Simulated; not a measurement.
# Electron–phonon scattering in LuBi (Fm-3m)

How good a conductor is LuBi (Fm-3m) when only phonons scatter, and how much computing does the answer need?

Program: an electronic-structure code. Level of theory: DFT PBEsol, scalar-relativistic, plane waves, PAW; PAW set soft_1. Results are calculated unless marked as measured.

Most raw output is cut from this account.

## Step 1: Starting point

It takes space group Fm-3m (No. 225, cubic). The conventional cell has a = 6.204 Å, b = 6.204 Å, c = 6.204 Å, α = 90.00°, β = 90.00°, γ = 90.00°. Lu has 6 Bi at 3.10 Å nearest. Nearest to Bi lie 6 Lu at 3.10 Å. Farther neighbours are not listed.

## Step 2: Relaxing cell and atoms

The structure is brought to rest under this functional.

input.yaml reads:

```yaml
crystal:
  lattice:
    - [0.0, 3.1019669897, 3.1019669897]
    - [3.1019669897, 0.0, 3.1019669897]
    - [3.1019669897, 3.1019669897, 0.0]
  atoms:
    - { symbol: Lu, position: [0.5, 0.5, 0.5] }
    - { symbol: Bi, position: [0.0, 0.0, 0.0] }
kpoints:
  mp_grid: { grid: [8, 8, 8] }
hamiltonian:
  xc: pbesol
  pseudopotentials: { kind: paw, paw: { folder: soft_1 }, xc_functional: pbe }
scf:
  occupations: { method: gaussian, width: 0.1 }
output:
  forces: true
  stress: true
  eigenvalues: true
relax:
  adjacent_minimum: "off"
  f_tol: 0.005
  max_steps: 80
  cell: { stress_tol: 0.05 }
```

On the command line:

```bash
dft run input.yaml --threads 16 --pin off --max-ram 92160MiB --backend cuda --events-out ev --progress --plain --runs-dir out --max-vram 78GiB
```

The job ended after 3.4 s (1 × NVIDIA GB200 with 16 threads of Arm Neoverse V2, shared host; peak memory 1.1 GiB; 6.2 s of CPU time).

Step by step:

```
step  energy less that of the first step (eV)  largest force component (eV/Å)  pressure (GPa)  volume (Å³)
   1                                   0.0000                          0.0000           -1.92        59.70
   2                                  -0.0074                          0.0000            1.41        56.46
   3                                  -0.0125                          0.0000           -0.07        57.79
   4                                  -0.0126                          0.0000            0.00        57.72
  5*                                  -0.0122                          0.0000           -0.01        57.72
```

Relaxation steps marked * repeat the geometry before them on a plane-wave basis chosen anew for their cell, so energy and pressure can jump there.

The run keeps the 48 symmetry operations that it works with, so distortions that break them were not tested.

```
conventional cell, symmetrised  before  after  change
                         a (Å)   6.204  6.135  -1.1 %
                         b (Å)   6.204  6.135  -1.1 %
                         c (Å)   6.204  6.135  -1.1 %
              volume (Å³/atom)   29.85  28.86  -3.3 %
```

Final coordinates:

```cif
data_structure
_symmetry_space_group_name_H-M 'P 1'
_symmetry_Int_Tables_number 1
_cell_length_a 4.3380
_cell_length_b 4.3380
_cell_length_c 4.3380
_cell_angle_alpha 60.000
_cell_angle_beta 60.000
_cell_angle_gamma 60.000
_cell_volume 57.72
loop_
_atom_site_label
_atom_site_type_symbol
_atom_site_fract_x
_atom_site_fract_y
_atom_site_fract_z
_atom_site_occupancy
Lu1 Lu 0.50000 0.50000 0.50000 1
Bi2 Bi 0.00000 0.00000 0.00000 1
```

Numbers from this step:

```
pressure          : -0.006769 GPa
volume per atom   : 28.86 Å³/atom
metallic on mesh  : yes
gap on the k-mesh : 0 eV
```

The largest force is now zero by symmetry and the largest stress component 0.0068 GPa, small enough for phonons.

## Step 3: Electron–phonon run: q 2×2×2, k 6×6×6, scattering 12×12×12

Phonons, couplings and the Boltzmann equation in one run.

input.yaml reads:

```yaml
crystal:
  lattice:
    - [0.0, 3.0674092755, 3.0674092755]
    - [3.0674092755, 0.0, 3.0674092755]
    - [3.0674092755, 3.0674092755, 0.0]
  atoms:
    - { symbol: Lu, position: [0.5, 0.5, 0.5] }
    - { symbol: Bi, position: [0.0, 0.0, 0.0] }
kpoints:
  mp_grid: { grid: [6, 6, 6] }
hamiltonian:
  xc: pbesol
  pseudopotentials: { kind: paw, paw: { folder: soft_1 }, xc_functional: pbe }
scf:
  occupations: { method: methfessel_paxton, width: 0.2 }
output:
  eigenvalues: true
phonons:
  method: dfpt
  qmesh: [2, 2, 2]
  temperatures: { t_max: 1000, t_step: 50 }
  qpath:
    path:
      - [[0.0, 0.0, 0.0], [0.5, 0.0, 0.5], [0.625, 0.25, 0.625]]
      - [[0.375, 0.375, 0.75], [0.0, 0.0, 0.0], [0.5, 0.5, 0.5], [0.5, 0.25, 0.75], [0.5, 0.0, 0.5]]
    npoints: 6
  electrical_resistivity:
    mesh: [12, 12, 12]
    temperatures: [20.0, 50.0, 80.0, 100.0, 150.0, 200.0, 273.0, 300.0, 400.0, 500.0, 600.0, 800.0]
  superconductivity: { mesh: [12, 12, 12] }
```

It took 11 s on 1 × NVIDIA GB200 with 16 threads; peak memory 2.2 GiB; 67 s of CPU time.

This step gave:

```
zero-point energy                                                              : 0.03202 eV/cell
share of imaginary modes in the plain interpolation between solved wavevectors : 0
highest frequency, solved or plainly interpolated                              : 127.7 cm⁻¹
Debye temperature (second moment)                                              : 168 K
resistivity at 300 K                                                           : 23.06 μΩ cm
coupling constant λ                                                            : 0.1208
density of states at the Fermi level                                           : 0.1458 states/eV a spin and cell
log mean phonon energy ħω_log                                                  : 9.793 meV
transport coupling constant λ_tr                                               : 0.1294, 0.1294, 0.1294 (xx, yy, zz)
Drude plasma energy                                                            : 2.573, 2.573, 2.573 eV (xx, yy, zz)
resistivity times mean free path                                               : 54.78, 54.78, 54.78 × 10⁻¹⁶ Ω m² (xx, yy, zz)
second-moment phonon energy ħω₂                                                : 12.06 meV
coupling λ by branch                                                           : 0.0143, 0.0151, 0.0167, 0.0307, 0.0248, 0.019 (branches by rank of frequency)
```

Some points of the scattering mesh along the symmetry lines, up to three branches each (those of largest λ), at most 39 rows; the frequencies are those of the scattering step, which can differ from the solved and plainly interpolated ones; single rows converge slowly. Mode couplings:

```
    q1      q2      q3  branch  ħω (meV)      λ_q  half width (meV)
0.1667       0  0.1667       1      2.28   0.0453           1.08e-4
0.1667       0  0.1667       3      7.97   0.0486           0.00141
0.1667       0  0.1667       4      13.9    0.139            0.0123
0.4167       0  0.4167       1      4.56   0.0933           8.88e-4
0.4167       0  0.4167       4     14.61     0.21            0.0205
0.4167       0  0.4167       5     14.61     0.21            0.0205
0.5833  0.1667  0.5833       1       4.9   0.0433           4.77e-4
0.5833  0.1667  0.5833       4     14.18      0.2            0.0184
0.5833  0.1667  0.5833       5     15.31   0.0586           0.00629
  0.25    0.25    0.25       3      7.81   0.0144           4.03e-4
  0.25    0.25    0.25       4     13.73   0.0073           6.31e-4
  0.25    0.25    0.25       6     15.72   0.0695           0.00786
0.4167  0.4167  0.4167       3     11.96  3.29e-8           2.16e-9
0.4167  0.4167  0.4167       4     11.96  3.29e-8           2.16e-9
0.4167  0.4167  0.4167       6     15.35  5.12e-7           5.52e-8
   0.5  0.4167  0.5833       1      8.67  3.84e-6           1.32e-7
   0.5  0.4167  0.5833       3     11.65  6.73e-6           4.18e-7
   0.5  0.4167  0.5833       4     11.74  6.52e-6           4.12e-7
   0.5  0.1667  0.6667       1      4.75   0.0414           4.29e-4
   0.5  0.1667  0.6667       2      4.91   0.0342           3.79e-4
   0.5  0.1667  0.6667       3      9.44   0.0406           0.00165
   0.5       0     0.5       1      4.75    0.144           0.00149
   0.5       0     0.5       4     14.43    0.258            0.0246
   0.5       0     0.5       5     14.43    0.258            0.0246
```

By its own test the run is not converged in the mesh. λ = 0.121 and 23.1 μΩ cm at 300 K. The run's own test puts 62 % between its two finest meshes on the component of the resistivity at 300 K that moves most, so it is not converged. By the run's own test λ moves by 11 % between its two finest scattering meshes.

## Step 4: Coupling and resistivity: q 3×3×3, k 9×9×9, scattering 12×12×12

The next rung changes the q mesh, which sets the reach of the force constants and couplings; the k mesh of the density and its response.

input.yaml: that of step 3 with these lines changed.

```diff
@@ -9,3 +9,3 @@
 kpoints:
-  mp_grid: { grid: [6, 6, 6] }
+  mp_grid: { grid: [9, 9, 9] }
 hamiltonian:
@@ -19,3 +19,3 @@
   method: dfpt
-  qmesh: [2, 2, 2]
+  qmesh: [3, 3, 3]
   temperatures: { t_max: 1000, t_step: 50 }
```

Run time: 17 s. Hardware: 1 × NVIDIA GB200 with 16 threads; peak memory 3.5 GiB.

This step gave:

* zero-point energy: 0.03256 eV/cell
* highest frequency, solved or plainly interpolated: 127.6 cm⁻¹
* Debye temperature (second moment): 173 K
* resistivity at 300 K: 22.84 μΩ cm
* coupling constant λ: 0.1181
* density of states at the Fermi level: 0.1451 states/eV a spin and cell
* log mean phonon energy ħω_log: 10.22 meV
* transport coupling constant λ_tr: 0.1276, 0.1276, 0.1276 (xx, yy, zz)
* Drude plasma energy: 2.566, 2.566, 2.566 eV (xx, yy, zz)
* resistivity times mean free path: 55.07, 55.07, 55.07 × 10⁻¹⁶ Ω m² (xx, yy, zz)
* second-moment phonon energy ħω₂: 12.27 meV
* coupling λ by branch: 0.0134, 0.0133, 0.0162, 0.0295, 0.0236, 0.0221 (branches by rank of frequency)

By its own test the run is not converged in the mesh. λ = 0.118 and 22.8 μΩ cm at 300 K, against 0.121 and 23.1 in the run with q 2×2×2, k 6×6×6, scattering 12×12×12 (-2.2 % and -1.0 %). By the run's own test λ moves by 12 % between its two finest scattering meshes.

## Step 5: Resistivity: q 4×4×4, k 12×12×12, scattering 16×16×16

The next rung changes the q mesh, which sets the reach of the force constants and couplings; the k mesh of the density and its response; the scattering mesh, which samples the Fermi surface.

input.yaml, the sections that differ from step 4:

```yaml
kpoints:
  mp_grid: { grid: [12, 12, 12] }
phonons:
  method: dfpt
  qmesh: [4, 4, 4]
  temperatures: { t_max: 1000, t_step: 50 }
  qpath:
    path:
      - [[0.0, 0.0, 0.0], [0.5, 0.0, 0.5], [0.625, 0.25, 0.625]]
      - [[0.375, 0.375, 0.75], [0.0, 0.0, 0.0], [0.5, 0.5, 0.5], [0.5, 0.25, 0.75], [0.5, 0.0, 0.5]]
    npoints: 6
  electrical_resistivity:
    mesh: [16, 16, 16]
    temperatures: [20.0, 50.0, 80.0, 100.0, 150.0, 200.0, 273.0, 300.0, 400.0, 500.0, 600.0, 800.0]
  superconductivity: { mesh: [16, 16, 16] }
# crystal, hamiltonian, scf, output: as in step 4
```

The job ended after 30 s (1 × NVIDIA GB200 with 16 threads; peak memory 5.9 GiB).

Numbers from this step:

- zero-point energy: 0.03267 eV/cell
- highest frequency, solved or plainly interpolated: 129.1 cm⁻¹
- resistivity at 300 K: 20.98 μΩ cm
- coupling constant λ: 0.1278
- density of states at the Fermi level: 0.1545 states/eV a spin and cell
- log mean phonon energy ħω_log: 10.17 meV
- transport coupling constant λ_tr: 0.1376, 0.1376, 0.1376 (xx, yy, zz)
- Drude plasma energy: 2.784, 2.784, 2.784 eV (xx, yy, zz)
- resistivity times mean free path: 48.73, 48.73, 48.73 × 10⁻¹⁶ Ω m² (xx, yy, zz)
- second-moment phonon energy ħω₂: 12.34 meV
- coupling λ by branch: 0.0138, 0.0147, 0.0168, 0.0304, 0.0243, 0.0278 (branches by rank of frequency)

By its own test the run is not converged in the mesh. λ = 0.128 and 21.0 μΩ cm at 300 K, against 0.118 and 22.8 in the run with q 3×3×3, k 9×9×9, scattering 12×12×12 (+8.2 % and -8.1 %). The run's own test puts 37 % between its two finest meshes on the component of the resistivity at 300 K that moves most, more than that change.

## Step 6: Electron–phonon run: q 4×4×4, k 16×16×16, scattering 20×20×20

The next rung changes the k mesh of the density and its response; the scattering mesh, which samples the Fermi surface.

input.yaml: that of step 5 with these lines changed.

```diff
@@ -9,3 +9,3 @@
 kpoints:
-  mp_grid: { grid: [12, 12, 12] }
+  mp_grid: { grid: [16, 16, 16] }
 hamiltonian:
@@ -27,4 +27,4 @@
   electrical_resistivity:
-    mesh: [16, 16, 16]
+    mesh: [20, 20, 20]
     temperatures: [20.0, 50.0, 80.0, 100.0, 150.0, 200.0, 273.0, 300.0, 400.0, 500.0, 600.0, 800.0]
-  superconductivity: { mesh: [16, 16, 16] }
+  superconductivity: { mesh: [20, 20, 20] }
```

The job ended after 39 s (1 × NVIDIA GB200 with 16 threads; peak memory 5.7 GiB).

Numbers from this step:

```yaml
zero_point_energy: 0.03266 eV/cell
highest_frequency_solved_or_plainly_interpolated: 128.7 cm⁻¹
resistivity_at_300_k: 20.45 μΩ cm
coupling_constant_lambda: 0.1261
density_of_states_at_the_fermi_level: 0.153 states/eV a spin and cell
log_mean_phonon_energy_omega_log: 10.08 meV
transport_coupling_constant_lambda_tr: 0.1356, 0.1356, 0.1356 (xx, yy, zz)
drude_plasma_energy: 2.792, 2.792, 2.792 eV (xx, yy, zz)
resistivity_times_mean_free_path: 48.5, 48.5, 48.5 × 10⁻¹⁶ Ω m² (xx, yy, zz)
second_moment_phonon_energy_omega: 12.28 meV
coupling_lambda_by_branch: 0.0141, 0.0151, 0.0163, 0.0296, 0.025, 0.026 (branches by rank of frequency)
```

By its own test the run is not converged in the mesh. λ = 0.126 and 20.4 μΩ cm at 300 K, against 0.128 and 21.0 in the run with q 4×4×4, k 12×12×12, scattering 16×16×16 (-1.3 % and -2.5 %). The run's own test puts 27 % between its two finest meshes on the component of the resistivity at 300 K that moves most, more than that change.

## Step 7: Resistivity: q 4×4×4, k 16×16×16, scattering 28×28×28

The next rung changes the scattering mesh, which samples the Fermi surface.

input.yaml: that of step 6 with these lines changed.

```diff
@@ -27,4 +27,4 @@
   electrical_resistivity:
-    mesh: [20, 20, 20]
+    mesh: [28, 28, 28]
     temperatures: [20.0, 50.0, 80.0, 100.0, 150.0, 200.0, 273.0, 300.0, 400.0, 500.0, 600.0, 800.0]
-  superconductivity: { mesh: [20, 20, 20] }
+  superconductivity: { mesh: [28, 28, 28] }
```

It took 49 s on 1 × NVIDIA GB200 with 16 threads; peak memory 5.8 GiB.

Numbers from this step:

- resistivity at 300 K: 20.31 μΩ cm
- coupling constant λ: 0.1281
- density of states at the Fermi level: 0.1557 states/eV a spin and cell
- log mean phonon energy ħω_log: 10.04 meV
- transport coupling constant λ_tr: 0.1375, 0.1375, 0.1375 (xx, yy, zz)
- Drude plasma energy: 2.817, 2.817, 2.817 eV (xx, yy, zz)
- resistivity times mean free path: 47.5, 47.5, 47.5 × 10⁻¹⁶ Ω m² (xx, yy, zz)
- coupling λ by branch: 0.0144, 0.0156, 0.0163, 0.0302, 0.0258, 0.0259 (branches by rank of frequency)

Solved on the 4×4×4 mesh alone; all other wavevectors are interpolated. The phonon branches at the labelled points (cm⁻¹):

```
    point  branch 1  branch 2  branch 3  branch 4  branch 5  branch 6
        Γ         0         0         0       120       120       120
  halfway        29        29        89       100       121       121
        X        37        38        38       116       116       129
  halfway        38        45        48       114       119       128
        U        40        60        69       109       122       128
jump to K        40        60        69       109       122       128
  halfway        34        64        80       102       118       123
        Γ         0         0         0       120       120       120
  halfway        48        48        64       111       111       127
        L        82        82        90        90       104       120
  halfway        60        64        95        96       118       122
        W        40        40        97        98       126       126
  halfway        39        39        64       113       120       128
        X        37        38        38       116       116       129
```

By its own test the run is not converged in the mesh. λ = 0.128 and 20.3 μΩ cm at 300 K, against 0.126 and 20.4 in the run with q 4×4×4, k 16×16×16, scattering 20×20×20 (+1.6 % and -0.7 %).

(Continued in part 2 of 2.)

[Logs are printed without paths, hosts, clocks, repeated set-up lines and the standing remarks that a program may print on its own settings, such as how far it seeks lower states.]

[Hosts, paths, dates, database ids (printed as entryN), source tags and the programs' standing remarks are cut or masked in the printed files.]
